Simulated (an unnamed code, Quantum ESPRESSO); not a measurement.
# TaN (111), rock salt: a film clamped to its substrate

A thin film takes the in-plane lattice of its substrate and is free along the normal. How do the free axis and the stress follow the misfit? The strained cell has c along the film normal; unstrained it is a = 3.0932 Å, b = 3.0932 Å, c = 7.5768 Å, α = 90.00°, β = 90.00°, γ = 120.00°, with 6 atoms. The symmetry of the cell is held, so distortions that would lower it, which this phase may prefer, aren't tested.

Calculated with Quantum ESPRESSO 7.5, PBEsol, GBRV 1.5 ultrasoft potentials, cutoff 680 eV, Fermi–Dirac smearing 0.05 eV, k-mesh 16×16×6, no spin polarisation, no spin-orbit coupling.

Relaxed positions at 0 %:

```csv
atom,x,y,z
Ta,0.0000,0.0000,0.0000
Ta,0.3333,0.6667,0.3333
Ta,0.6667,0.3333,0.6667
N,0.0000,0.0000,0.5000
N,0.3333,0.6667,0.8333
N,0.6667,0.3333,0.1667
```

| ε∥ (%) | a (Å) | c (Å) | ε⊥ (%) | σ (GPa, tension positive) |
| --- | --- | --- | --- | --- |
| −3 | 3.0004 | 7.9223 | 4.559 | −9.58 |
| −1 | 3.0623 | 7.6904 | 1.499 | −2.97 |
| 0 | 3.0932 | 7.5824 | 0.073 | 0.27 |
| 1 | 3.1242 | 7.4725 | −1.376 | 3.03 |
| 2 | 3.1551 | 7.3776 | −2.630 | 6.50 |
| 3 | 3.1860 | 7.2933 | −3.741 | 10.33 |

**Question.** A film of this kind shows the reflection with d = c/6 at 2θ = 72.647° (Cu Kα1, λ = 1.5406 Å). What are its in-plane strain and stress?

Least squares with y = y0 + y1 ε + y2 ε² (ε in %) gives ε⊥ = 0.032 + (−1.3927) ε + (0.0408) ε² and σ = 0.06 + (3.266) ε + (0.030) ε² GPa. The linear terms put the ratio of free to applied strain at −1.393 and the biaxial modulus at 327 GPa. The rows at ±1 % alone give −1.438 and 300 GPa, so higher orders enter the wide fit.

Bragg's law gives c = 6λ/(2 sin θ) = 7.8026 Å, so ε⊥ = 2.980 %. Solving the quadratic for the root near zero gives ε∥ = −2.00 % and σ = −6.36 GPa. The run was made at −2 % and its stress is −6.34 GPa.

The same fit over all rows at other levels or in other programs gives the strain ratio = −1.402 with PBEsol (unnamed code).

Measured cost of this study's runs, whether or not they are used above (PBEsol, TaN), on shared hosts:

| program | run | atoms | k-mesh | cutoff | hardware | runs | wall time |
| --- | --- | --- | --- | --- | --- | --- | --- |
| unnamed code | cell relaxation | 2 | 17×17×17 | 600 eV | 4 threads of AMD EPYC 9B45 (Zen 5) | 1 | 2.4 s |
| unnamed code | cell relaxation | 6 | 16×16×6 | 600 eV | 4 threads of AMD EPYC 9B45 (Zen 5) | 6 | 8.9 to 12 s each |
| unnamed code | cell relaxation | 6 | 17×17×6 | 600 eV | 4 threads of AMD EPYC 9B45 (Zen 5) | 1 | 9.8 s |

[Logs are printed without paths, hosts, clocks, repeated set-up lines and the standing remarks that a program may print on its own settings, such as how far it seeks lower states.]
